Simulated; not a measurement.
# A thicker film of MgTe (110) from two thinner ones

In a field along its normal an insulating film takes a dipole p. Written as a length, p/(ε₀AE), it should grow by 1 − 1/ε for each ångström added.

How it was computed: unnamed code, plane waves with PAW datasets (the program's set soft_2), LDA; zincblende films relaxed at a bulk in-plane lattice constant near the measured one, then held in weak fields of both signs with a dipole correction (A is the cell's area, E the outer field).

```
     run  distance between the outer atoms (Å)  p/(ε₀AE) (Å)
 5 units                                 9.277         9.863
 8 units                                16.005        15.384
12 units                                24.938             ?
```

Q: Estimate the withheld value from the rows shown.

Two rows fix a line: slope = (15.384 − 9.863) / (16.005 − 9.277) = 0.8206, intercept 2.2503. That slope means ε = 1/(1 − 0.8206) = 5.57. At 24.938 it gives 0.8206 × 24.938 + 2.2503 = 22.714 Å, beyond the rows fitted. Rounding of the rows alone allows about ±0.003 Å there; two rows can't show whether the line holds.

The run itself gives 22.737 Å: a miss of +0.023 Å, or 0.1 % of the value. The length is met to within 1 %, though ε is more sensitive than the length: the two thickest films give ε = 5.65.

**Limits.** This is the electronic response alone. A unit is one step of the cut along the normal (a plane, a pair of planes or a cell), and the layers relax along it, away from their bulk spacing where the functional's lattice constant differs from the one held.

Wall times in the study that this comes from, which may hold more runs than are used here (LDA, MgTe, k-mesh 6×4×1, cutoff 420 eV), all on 4 threads of Arm Neoverse N1, shared host:

| run | atoms | runs | wall time |
| --- | --- | --- | --- |
| relaxation of atoms | 10 | 3 | 1.8 to 3 min each |
| SCF | 10 | 3 | 44 to 47 s each |
| relaxation of atoms | 16 | 1 | 8.6 min |
| SCF | 16 | 3 | 1.9 to 2 min each |
| relaxation of atoms | 24 | 3 | 11 to 19 min each |
| SCF and DOS | 24 | 1 | 4.2 min |
| SCF | 24 | 2 | 4.4 min each |

[Logs are printed without paths, hosts, clocks, repeated set-up lines and the standing remarks that a program may print on its own settings, such as how far it seeks lower states.]
